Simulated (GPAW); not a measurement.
# Calculated records

```
! title: Ballistic transport through a Ga chain with one Sn atom in line, from relaxation to T(E)
! method: GPAW LCAO, PAW setups; Landauer transmission from Green's functions with principal layers (ASE), zero bias (and 2 further levels or steps)
! program: GPAW 26.7.0
! settings of one run: DZP basis, PBE, grid spacing 0.2 Å, smearing width 0.1 eV, energies (-2, 2, 0.025) eV, broadening 0.0001 eV, 1×1×3 SCF mesh, 15 k-points along the leads, period 7.65 Å, temperature 300 K, bias (0.1, 0.2, 0.5, 1, 1.5, 2) V
! cost: 7 runs, 8 min in all on 1 thread of Arm Neoverse V1, shared host (the runs of this entry)
! notes: The leads kept an estimated spacing and the cell its length, so the junction may be under some tension or compression. The geometry comes from the orbital basis, which tends to overbind, and kept the symmetry of the start, so a structure of lower symmetry may lie lower. Spin-orbit coupling is left out, which matters for the heavy atoms here. The currents use the zero-bias T(E) throughout, which holds only while the bias is small against the distance to the nearest feature.
! conductance: 2.53 G₀
! transmission at the Fermi level, mean of the spins: 2.54
! thermopower: about 0 (under 1.5 μV/K)
CELL_PARAMETERS angstrom
9.00000 0.00000 0.00000
0.00000 9.00000 0.00000
0.00000 0.00000 33.32300
ATOMIC_POSITIONS crystal
Ga 0.50000 0.50000 0.03826
Ga 0.50000 0.50000 0.11479
Ga 0.50000 0.50000 0.19131
Ga 0.50000 0.50000 0.26783
Ga 0.50000 0.50000 0.34436
Ga 0.50000 0.50000 0.42175
Sn 0.50000 0.50000 0.50000
Ga 0.50000 0.50000 0.57825
Ga 0.50000 0.50000 0.65564
Ga 0.50000 0.50000 0.73217
Ga 0.50000 0.50000 0.80869
Ga 0.50000 0.50000 0.88521
Ga 0.50000 0.50000 0.96174
```

[Logs are printed without paths, hosts, clocks, repeated set-up lines and the standing remarks that a program may print on its own settings, such as how far it seeks lower states.]

[Hosts, paths, dates, database ids (printed as entryN), source tags and the programs' standing remarks are cut or masked in the printed files.]
